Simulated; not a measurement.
Entries from a set of simulations; values are calculated unless marked as measured.

Generalised stacking fault on (111) (glide set) of a GaP-AlP solid solution (72 atoms): geometry optimisation. The cell holds 72 atoms: 18 Al, 36 P and 18 Ga. Its edges and angles: a = 6.683 Å, b = 11.576 Å, c = 19.111 Å, α = 90.0°, β = 88.3°, γ = 90.0°. It derives from GaP and AlP. zinc-blende GaP (a = 5.4569 A), cell with z along [111], 1 x 3 x 2 periods; the third cell vector is tilted by 0.083 of 1/2[11-2] and lengthened by 0.2 A, so the cell holds one fault (glide set); displaced by a Gaussian of 0.01 A; 18 of 36 Ga sites given to Al at random (lattice constant by Vegard's rule between GaP and AlP); then relaxed. The structure's axis is c. The calculation used Kohn-Sham DFT, revPBE, PAW (set soft_2), plane waves, with cutoff 420 eV, 2×1×1 k-mesh, Fermi-Dirac occupations, smearing width 0.05 eV in one of its runs. The energy change in the relaxation is -60.95 meV/atom, the r.m.s. displacement is 0.173 Å and the largest displacement is 0.301 Å. The free energy per atom is -1461.1482 eV/atom and the density is 3.209 g/cm³. The pressure is 2.971 GPa, the r.m.s. force component is 0.00413 eV/Å and the spacing of highest filled and lowest empty level is 1.492 eV. The wall time of the 3 DFT runs is 4.2 min. It took 3 runs, 4.2 min in all on 4 threads of Arm Neoverse V1, shared host (the runs of this entry). Relaxation lowers the energy by 61.0 meV/atom and moves atoms by 0.17 Å r.m.s.; the r.m.s. force component goes from 0.39 to 0.0041 eV/Å, the pressure goes from 4.0 to 3.0 GPa, and the gap from 0.558 to 1.49 eV. By the final cutoffs 0 of 138 bonded pairs parted and 6 joined. Afterwards all atoms of each element have one and the same coordination, so bonds have reconnected across the defect, which no longer shows in the counts. Layers on the two sides of the fault moved in opposite directions along the plane, so much of the imposed slip has spread into a shear of the crystal. From the first step to the last the energy fell by 4.389 eV, and the largest move was 0.30 Å (Al15, with 1 other atom within 2 % of it). The host structure and its lattice constant were typed by rule, without a check against the phase diagram.

[Hosts, paths, dates, database ids (printed as entryN), source tags and the programs' standing remarks are cut or masked in the printed files.]
